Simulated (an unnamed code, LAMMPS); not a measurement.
# A frame of liquid ZrO2 from 3073 K, run at 900 K (126 atoms) in motion, part 2 of 3

Wanted: a short trajectory of a frame of liquid ZrO2 from 3073 K, run at 900 K (126 atoms) with its pair distributions.

unnamed code; Kohn-Sham DFT, PBE, PAW (set soft_2), plane waves.

The cell: 84 O and 42 Zr. The starting topology of bonds comes from the classical model. The cell was made at 3073 K but the dynamics is set to 900 K: the trajectory isn't one at 3073 K. Sampling is at Γ alone, for a cell whose shortest periodic width is 12 Å.

So far. Step 3 (Single point at the start): Neighbours are counted within 2.88 Å (O-Zr).

### Step 4. Dynamics started at 900 K

A Nosé–Hoover thermostat steers the temperature while disturbing the dynamics little. The time step is 1.0 fs.

The input, input.yaml:

```yaml
crystal:
  lattice:
    - [12.28163, 0.0, 0.0]
    - [0.0, 12.28163, 0.0]
    - [0.0, 0.0, 12.28163]
  atoms:
    [... the 126 atom lines of step 3 ...]
kpoints:
  mp_grid: { grid: [1, 1, 1] }
hamiltonian:
  xc: pbe
scf:
  occupations: { method: gaussian, width: 0.05 }
output:
  forces: true
md:
  timestep: 1.0
  n_steps: 80
  ensemble: nvt_nose_hoover
  temperature: 900
  initial_velocities: maxwell_boltzmann
  seed: 1369
```

Run with:

```
dft run input.yaml --threads 4 --pin off --max-ram 8192MiB --backend cpu --events-out ev --progress --plain --runs-dir out
```

Numbers of over 12 decimals in the logs are rounded to 6 here.

The log of the run:

```text
Warning: md: disabling space-group detection — thermal motion breaks the input geometry's symmetry, so no spatial operation reduces the k-mesh or symmetrises the density; time reversal is kept, so that k and −k are solved as one point where they differ and the mesh holds both, and exact exchange and, on two spinor components, a DFT+U term hold to it where the run has them: [...]
[...]
Crystal: 126 atoms, lattice volume = 1852.542 Å³
Basis set: ecut = 420 eV, 36257 PW (Γ), exchange–correlation on 180×180×180 points (8 copies of the dense FFT grid, shifted against one another)
Bands: 630, of which v1, the nominal top of the filled ones, is band 504 counted from 1 (503 counted from 0)
Symmetry: 1 space group operations
k-points: 1
[...]
SCF iter   1: F=—  HF=-223549.334319 eV  |F-HF|=—  |Δ(HF+E_count)|=         —  Δρ=5.14e-3  dr2=5.01e-1  ethr=1.77e-3  ⟨swp⟩=4.0  Hψ=2321  notcnv=0  defer=47
[...]
SCF iter  12: F=-223549.276889 eV  HF=-223549.276889 eV  |F-HF|=5.18e-9  |Δ(HF+E_count)|=   5.06e-8  Δρ=1.53e-6  dr2=5.04e-8  ethr=9.92e-12  ⟨swp⟩=4.0  Hψ=1511  notcnv=0
SCF 1 converged in 12 iterations: F = -223549.276889 eV  dr2 = 5.04e-8
[...]
md step     0: t =     0.00 fs  T =   900.0 K  F+E_penalty+E_count = -223549.27688938 eV  E_kin = 14.541750 eV  conserved = -223534.73513950 eV  (12 SCF iters)
[... from here on, the SCF cycles and remarks between the steps are left out ...]
md step     1: t =     1.00 fs  T =   891.2 K  F+E_penalty+E_count = -223549.13369393 eV  E_kin = 14.398941 eV  conserved = -223534.73475653 eV  (10 SCF iters)
md step     2: t =     2.00 fs  T =   891.7 K  F+E_penalty+E_count = -223549.14239555 eV  E_kin = 14.407593 eV  conserved = -223534.73483432 eV  (10 SCF iters)
md step     3: t =     3.00 fs  T =   901.5 K  F+E_penalty+E_count = -223549.30163262 eV  E_kin = 14.566357 eV  conserved = -223534.73535835 eV  (10 SCF iters)
md step     4: t =     4.00 fs  T =   920.1 K  F+E_penalty+E_count = -223549.60287595 eV  E_kin = 14.866723 eV  conserved = -223534.73627905 eV  (11 SCF iters)
md step     5: t =     5.00 fs  T =   946.5 K  F+E_penalty+E_count = -223550.03120283 eV  E_kin = 15.293782 eV  conserved = -223534.73752068 eV  (4 SCF iters)
md step     6: t =     6.00 fs  T =   979.6 K  F+E_penalty+E_count = -223550.56647647 eV  E_kin = 15.827391 eV  conserved = -223534.73899339 eV  (4 SCF iters)
md step     7: t =     7.00 fs  T =  1017.7 K  F+E_penalty+E_count = -223551.18477082 eV  E_kin = 16.443587 eV  conserved = -223534.74060455 eV  (3 SCF iters)
md step     8: t =     8.00 fs  T =  1059.3 K  F+E_penalty+E_count = -223551.85990266 eV  E_kin = 17.116116 eV  conserved = -223534.74225898 eV  (4 SCF iters)
md step     9: t =     9.00 fs  T =  1102.8 K  F+E_penalty+E_count = -223552.56496701 eV  E_kin = 17.817965 eV  conserved = -223534.74386557 eV  (3 SCF iters)
md step    10: t =    10.00 fs  T =  1146.4 K  F+E_penalty+E_count = -223553.27380362 eV  E_kin = 18.522830 eV  conserved = -223534.74534200 eV  (11 SCF iters)
md step    11: t =    11.00 fs  T =  1188.7 K  F+E_penalty+E_count = -223553.96235279 eV  E_kin = 19.206481 eV  conserved = -223534.74661372 eV  (4 SCF iters)
md step    12: t =    12.00 fs  T =  1228.4 K  F+E_penalty+E_count = -223554.60986007 eV  E_kin = 19.847967 eV  conserved = -223534.74762509 eV  (4 SCF iters)
md step    13: t =    13.00 fs  T =  1264.5 K  F+E_penalty+E_count = -223555.19988283 eV  E_kin = 20.430644 eV  conserved = -223534.74832940 eV  (4 SCF iters)
md step    14: t =    14.00 fs  T =  1296.2 K  F+E_penalty+E_count = -223555.72103781 eV  E_kin = 20.942928 eV  conserved = -223534.74869485 eV  (4 SCF iters)
md step    15: t =    15.00 fs  T =  1323.1 K  F+E_penalty+E_count = -223556.16740973 eV  E_kin = 21.378695 eV  conserved = -223534.74872736 eV  (4 SCF iters)
md step    16: t =    16.00 fs  T =  1345.3 K  F+E_penalty+E_count = -223556.53855245 eV  E_kin = 21.737298 eV  conserved = -223534.74845587 eV  (4 SCF iters)
md step    17: t =    17.00 fs  T =  1363.0 K  F+E_penalty+E_count = -223556.83903406 eV  E_kin = 22.023119 eV  conserved = -223534.74792939 eV  (4 SCF iters)
md step    18: t =    18.00 fs  T =  1376.7 K  F+E_penalty+E_count = -223557.07753995 eV  E_kin = 22.244662 eV  conserved = -223534.74722912 eV  (3 SCF iters)
md step    19: t =    19.00 fs  T =  1387.2 K  F+E_penalty+E_count = -223557.26561209 eV  E_kin = 22.413297 eV  conserved = -223534.74645439 eV  (5 SCF iters)
md step    20: t =    20.00 fs  T =  1395.1 K  F+E_penalty+E_count = -223557.41618293 eV  E_kin = 22.541810 eV  conserved = -223534.74569825 eV  (11 SCF iters)
md step    21: t =    21.00 fs  T =  1401.4 K  F+E_penalty+E_count = -223557.54211181 eV  E_kin = 22.642944 eV  conserved = -223534.74503841 eV  (4 SCF iters)
md step    22: t =    22.00 fs  T =  1406.7 K  F+E_penalty+E_count = -223557.65494347 eV  E_kin = 22.728154 eV  conserved = -223534.74452975 eV  (4 SCF iters)
md step    23: t =    23.00 fs  T =  1411.5 K  F+E_penalty+E_count = -223557.76406838 eV  E_kin = 22.806777 eV  conserved = -223534.74418960 eV  (4 SCF iters)
[...]
md step    73: t =    73.00 fs  T =  1380.8 K  F+E_penalty+E_count = -223561.20249292 eV  E_kin = 22.310851 eV  conserved = -223534.74775210 eV  (4 SCF iters)
md step    74: t =    74.00 fs  T =  1370.2 K  F+E_penalty+E_count = -223561.10790915 eV  E_kin = 22.139668 eV  conserved = -223534.74743297 eV  (4 SCF iters)
md step    75: t =    75.00 fs  T =  1359.8 K  F+E_penalty+E_count = -223561.01380877 eV  E_kin = 21.970470 eV  conserved = -223534.74721550 eV  (4 SCF iters)
md step    76: t =    76.00 fs  T =  1349.7 K  F+E_penalty+E_count = -223560.92421267 eV  E_kin = 21.807216 eV  conserved = -223534.74712302 eV  (4 SCF iters)
md step    77: t =    77.00 fs  T =  1340.1 K  F+E_penalty+E_count = -223560.84134737 eV  E_kin = 21.652073 eV  conserved = -223534.74715910 eV  (3 SCF iters)
md step    78: t =    78.00 fs  T =  1331.0 K  F+E_penalty+E_count = -223560.76556462 eV  E_kin = 21.505340 eV  conserved = -223534.74730819 eV  (4 SCF iters)
md step    79: t =    79.00 fs  T =  1322.3 K  F+E_penalty+E_count = -223560.69560715 eV  E_kin = 21.365729 eV  conserved = -223534.74753268 eV  (3 SCF iters)
md step    80: t =    80.00 fs  T =  1314.0 K  F+E_penalty+E_count = -223560.62922373 eV  E_kin = 21.230986 eV  conserved = -223534.74776675 eV  (9 SCF iters)
SCF converged after 9 iterations
Free energy (F): -223560.629224 eV
[...]
Internal energy: -223560.629224 eV  (E = F + TS)
E sigma→0 (E₀):  -223560.629224 eV
Fermi energy:    9.053113 eV
[...]
--- Forces (eV/Å), atoms counted from 1 ---
  atom   1  O      0.73824394     1.87436724     1.57069229
  atom   2  O      1.67292507    -0.09671391    -0.55322102
  atom   3  O     -1.94405422     0.38555736    -0.01843016
  atom   4  O      0.23672411    -1.17930912     0.46237156
  atom   5  O     -1.77905643     1.17039286    -0.92918667
  atom   6  O      0.44069197    -0.29411254    -0.90948439
  atom   7  O      0.52001396     0.47210396     0.80111980
  atom   8  O     -1.27709613    -0.07263532    -0.29521127
  atom   9  O      0.18331622     1.17301294     0.32310426
  atom  10  O     -0.06934247    -2.70041964    -2.44308361
  atom  11  O      1.14211991    -0.27603003     0.70750950
  atom  12  O      0.03486097    -1.04671208    -2.25040590
  atom  13  O      1.35233859    -0.16359022    -0.02739073
  atom  14  O     -0.75521311     0.33175971     0.35278479
[...]
atom 125  Zr     0.52468341     1.25518586     1.39179158
  atom 126  Zr     1.04397290    -2.41851270    -0.67423609
  max |Σ_I F_I| component: 1.83e-4 eV/Å
--- MD trajectory: 80 steps, t = 0.0 → 80.0 fs ---
  final state: T = 1314.0 K   F+E_penalty+E_count = -223560.62922373 eV   E_kin = 21.230986 eV
  conserved energy: peak-to-peak 1.528e-2 eV (1.213e-4 eV/atom) over 80.0 fs
```

Elapsed: 30 min, on 4 threads of Arm Neoverse V2, shared host; peak memory 3.3 GiB.

The program notes that it switched symmetry off.

The trajectory, sampled:

| time (fs) | T (K) | potential (meV/atom) | conserved (meV/atom) |
| --- | --- | --- | --- |
| 0.0 | 900 | 0.0 | 0.00 |
| 5.0 | 947 | -6.0 | -0.02 |
| 11.0 | 1189 | -37.2 | -0.09 |
| 16.0 | 1345 | -57.6 | -0.11 |
| 21.0 | 1401 | -65.6 | -0.08 |
| 27.0 | 1433 | -71.4 | -0.07 |
| 32.0 | 1472 | -78.4 | -0.08 |
| 37.0 | 1508 | -85.7 | -0.10 |
| 43.0 | 1479 | -86.0 | -0.10 |
| 48.0 | 1407 | -80.3 | -0.08 |
| 53.0 | 1359 | -77.9 | -0.07 |
| 59.0 | 1378 | -84.7 | -0.09 |
| 64.0 | 1421 | -93.8 | -0.12 |
| 69.0 | 1417 | -96.7 | -0.11 |
| 75.0 | 1360 | -93.2 | -0.10 |
| 80.0 | 1314 | -90.1 | -0.10 |

Mean square displacement from the first frame to the last: O 0.27 Å², Zr 0.15 Å².

Table of mean square displacement by time lag:

```csv
time lag (fs),O (Å²),Zr (Å²)
1.0,2.0e-4,4.1e-5
2.0,7.9e-4,1.7e-4
4.0,0.00314,6.7e-4
5.0,0.00490,0.00105
7.0,0.00952,0.00205
9.0,0.0155,0.00340
10.0,0.0190,0.00419
12.0,0.0268,0.00603
14.0,0.0357,0.00819
15.0,0.0404,0.00939
17.0,0.0503,0.0120
18.0,0.0555,0.0134
20.0,0.0661,0.0165
22.0,0.0769,0.0198
23.0,0.0823,0.0216
25.0,0.0930,0.0253
27.0,0.103,0.0293
28.0,0.109,0.0313
30.0,0.119,0.0356
31.0,0.123,0.0378
33.0,0.133,0.0424
35.0,0.141,0.0471
36.0,0.146,0.0495
38.0,0.154,0.0544
40.0,0.161,0.0594
```

Over the second half of 80 fs the temperature averages 1398 K, falling from about 1455 to 1356 K (means over the first and last quarter of that half). The conserved energy stays within 0.12 meV/atom, peak to peak. From first frame to last O has the largest mean square displacement, 0.27 Å² at the end; the farthest move is 1.20 Å. The mean temperature of 1398 K lies well off the 900 K of the input, so the thermostat hasn't yet brought the run to equilibrium. The count of bonds goes from 261 in the first frame to 260 in the last, by one set of cutoffs: 9 pairs passed out of them and 8 came within. The run spans 0.08 ps, too short for its means to be equilibrium values.

### Step 5. Distances and neighbours late in the run

The g(r) is a mean over the second half; what follows it is taken at the last frame.

Bonds before and after, by the cutoffs listed below:

```csv
pair,bonds before,bonds after,mean before (Å),mean after (Å),spread before (Å),spread after (Å)
O-Zr,261,260,2.233,2.216,0.231,0.222
```

Density 4.64 g/cm³, 14.70 Å³ an atom.

Mean of 15 frames. Pair distribution functions g(r), in bins of 0.2 Å:

```
r (Å)  total   O-O  O-Zr  Zr-Zr
 1.70   0.01  0.00  0.03   0.00
 1.90   0.88  0.00  1.99   0.00
 2.10   2.36  0.00  5.32   0.00
 2.30   1.24  0.14  2.66   0.00
 2.50   0.82  1.07  0.77   0.00
 2.70   1.12  2.10  0.41   0.00
 2.90   0.93  1.84  0.24   0.04
 3.10   0.93  1.68  0.28   0.57
 3.30   0.95  1.38  0.27   1.89
 3.50   0.99  1.08  0.47   2.75
 3.70   0.93  0.83  0.76   1.98
 3.90   1.01  0.78  0.92   2.34
 4.10   1.02  0.85  1.14   1.23
 4.30   0.92  0.76  1.19   0.51
 4.50   0.93  0.71  1.27   0.48
 4.70   0.98  0.73  1.33   0.55
 4.90   1.04  0.83  1.34   0.65
 5.10   1.08  1.09  1.17   0.66
 5.30   1.12  1.23  1.12   0.65
 5.50   1.04  1.17  0.97   0.80
 5.70   0.99  1.17  0.84   0.82
 5.90   0.96  1.09  0.81   1.04
```

Bonds by pair of elements; cutoffs follow the first minimum of g(r), held within bounds set by covalent radii, and pairs that aren't listed don't count as bonded:

| pair A-B | cutoff (Å) | bonds | mean length (Å) | spread (Å) | shortest (Å) | B about A | A about B |
| --- | --- | --- | --- | --- | --- | --- | --- |
| O-Zr | 2.98 | 260 | 2.22 | 0.222 | 1.80 | 3.10 | 6.19 |

How many atoms have how many bonded neighbours:

```csv
element,mean,2,3,4,5,6,7
O,3.10,5,66,13,0,0,0
Zr,6.19,0,0,0,5,24,13
```

Bond angles, per cent of each kind in bins of 5°:

```csv
angle (°),O-Zr-O,Zr-O-Zr
55–60,0.4,0.0
60–65,3.1,0.0
65–70,3.5,0.0
70–75,10.7,0.4
75–80,11.4,0.4
80–85,7.9,1.4
85–90,7.0,3.2
90–95,6.4,7.1
95–100,7.3,13.9
100–105,4.5,14.9
105–110,3.2,10.0
110–115,3.5,7.8
115–120,3.4,9.2
120–125,2.8,5.3
125–130,3.2,7.1
130–135,2.3,5.0
135–140,3.2,3.9
140–145,4.0,4.3
145–150,2.1,2.9
150–155,3.7,1.1
155–160,1.6,0.4
160–165,2.6,1.1
165–170,1.6,0.4
170–175,0.4,0.4
```

Bond angles (no mean is given where the spread exceeds 20°):

| angle | count | mean (°) | spread (°) |
| --- | --- | --- | --- |
| O-Zr-O | 683 | - | - |
| Zr-O-Zr | 281 | 113 | 18.4 |

Bond length by coordination (bonds to H left out):

| element | coordination | atoms | mean bond length (Å) |
| --- | --- | --- | --- |
| O | 2 | 5 | 2.09 |
| O | 3 | 66 | 2.19 |
| O | 4 | 13 | 2.36 |
| Zr | 5 | 5 | 2.14 |
| Zr | 6 | 24 | 2.18 |
| Zr | 7 | 13 | 2.29 |

First main peaks of g(r), for some of the pairs, lie near 2.8 Å (O-O) and 2.1 Å (O-Zr). Counting bonds as in the table, 79 % of O atoms have 3 and 57 % of Zr atoms have 6 bonded neighbours. Bonds at O atoms with 2 neighbours average 2.09 Å, against 2.36 Å at those with 4.

(Part 2 of 3 ends here.)

[Logs are printed without paths, hosts, clocks, repeated set-up lines and the standing remarks that a program may print on its own settings, such as how far it seeks lower states.]

[Hosts, paths, dates, database ids (printed as entryN), source tags and the programs' standing remarks are cut or masked in the printed files.]
